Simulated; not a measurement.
Entries from a set of simulations; values are calculated unless marked as measured.

### Rh in Cu(111), 2x2: scattering by a point defect

The cell holds 44 atoms: 43 Cu and 1 Rh. Its edges and angles: a = 5.112 Å, b = 5.112 Å, c = 23.005 Å, α = 86.8°, β = 93.2°, γ = 120.0°. It derives from Cu. Regions: lead, 24 atoms (24 Cu); scattering region, 20 atoms (19 Cu and 1 Rh). The structure is stacked along c, and the current runs across the ab planes.

| Item | Value |
| --- | --- |
| method | plane-wave DFT, PBE, PAW files; relaxation with the lead's layers held; PAW set soft_1 (and 2 further levels or steps) |
| program | unnamed code |
| settings of one run | cutoff 420 eV, 5×5×1 k-mesh, Fermi-Dirac occupations, smearing width 0.1 eV, face Cu(111), defect Rh, site substitutional, lateral cell 2x2, PAW set soft 1 |
| cost | 4 runs, 17 min in all on 4 threads of Arm Neoverse V1, shared host (the runs of this entry) |
| share of channels that pass, rigid | 0.826 |
| area resistance, rigid | 0.195 fΩ m² |
| resistivity per at.% from the area resistance, times 3/4, rigid | 2.81 µΩ cm |
| share of channels that pass, relaxed | 0.809 |
| area resistance, relaxed | 0.215 fΩ m² |
| resistivity per at.% from the area resistance, times 3/4, relaxed | 3.08 µΩ cm |

The plane of defects adds 0.21 fΩ m². Scaled to one atomic per cent that is 4.1 µΩ cm as it stands and 3.1 with the factor 3/4 for isotropic scattering on a spherical Fermi surface; with the reflection in place of the resistance taken as linear in the density it would be 2.5. These are rough estimates of the dilute value, not bounds. One Rh in each 2x2 cell reflects 19 % of the lead's channels.

[Hosts, paths, dates, database ids (printed as entryN), source tags and the programs' standing remarks are cut or masked in the printed files.]
